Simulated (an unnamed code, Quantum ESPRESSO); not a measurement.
Records of electronic-structure calculations.

**Complex bands of ZrO2, fluorite type, lattice constant set to 4.767 Å**

Symmetry: Fm-3m, No. 225, cubic system. Conventional cell: a = 4.767 Å, b = 4.767 Å, c = 4.767 Å, α = 90.00°, β = 90.00°, γ = 90.00°. Nearest to Zr lie 8 O at 2.06 Å. Nearest to O lie 4 Zr at 2.06 Å. Farther neighbours and most contacts between anions are not listed.

```
method                                                               : plane-wave DFT, LDA, GBRV ultrasoft pseudopotentials (and 2 further levels or steps)
program                                                              : Quantum ESPRESSO 7.5 and the unnamed code
settings of one run                                                  : cutoff 40 Ry, fixed occupations, nbnd 28, SCF threshold 1.00e-9 Ry, gbrv-lda-1.5 potentials, 8×8×6 k-mesh
notes                                                                : A semilocal gap is too small, often by a third to a half and by more in narrow-gap crystals, so real barriers decay faster. Spin-orbit coupling is left out; depending on the atoms that carry the levels of interest, it can split and shift them by tens to hundreds of meV.
gap on the SCF mesh                                                  : 3.74 eV
smallest κ at mid-gap among the four k points, at the zone centre    : 0.262 Å⁻¹
peak of the smallest κ in the stop band at the zone centre           : 0.262 Å⁻¹
peak of the smallest κ in the stop band at (1/2, 0)                  : 0.450 Å⁻¹
peak of the smallest κ in the stop band at (1/2, 1/2)                : 0.527 Å⁻¹
peak of the smallest κ in the stop band at (1/4, 0)                  : 0.325 Å⁻¹
energy of the peak at the zone centre, over the highest filled level : 1.84 eV
peak at the zone centre by unnamed                                   : 0.262 Å⁻¹
```

With a gap of 3.74 eV on the mesh, the smallest κ at mid-gap among the four k points, at the zone centre is 0.262 Å⁻¹ (LDA, GBRV ultrasoft). For a barrier with the Fermi level at mid-gap the slowest state found, at the zone centre, loses a factor of ten in probability every 4.4 Å or so.

Wall times in the study that this comes from, which may hold more runs than are used here (LDA, ZrO2, 6 atoms), on shared hosts:

| program | run | k-mesh | cutoff | hardware | wall time |
| --- | --- | --- | --- | --- | --- |
| unnamed code | SCF and transmission | 8×8×6 | 420 eV | 2 threads of Arm Neoverse N1 | 35 s |

Each time is that of one step. Some steps read the files of earlier runs, which need not all be listed here.

[Logs are printed without paths, hosts, clocks, repeated set-up lines and the standing remarks that a program may print on its own settings, such as how far it seeks lower states.]

[Hosts, paths, dates, database ids (printed as entryN), source tags and the programs' standing remarks are cut or masked in the printed files.]

[Maps of the electrostatic potential energy from the unnamed code leave out the sawtooth potential of an applied field or a dipole correction, so their vacuum need not be flat; planar profiles and work functions include it.]
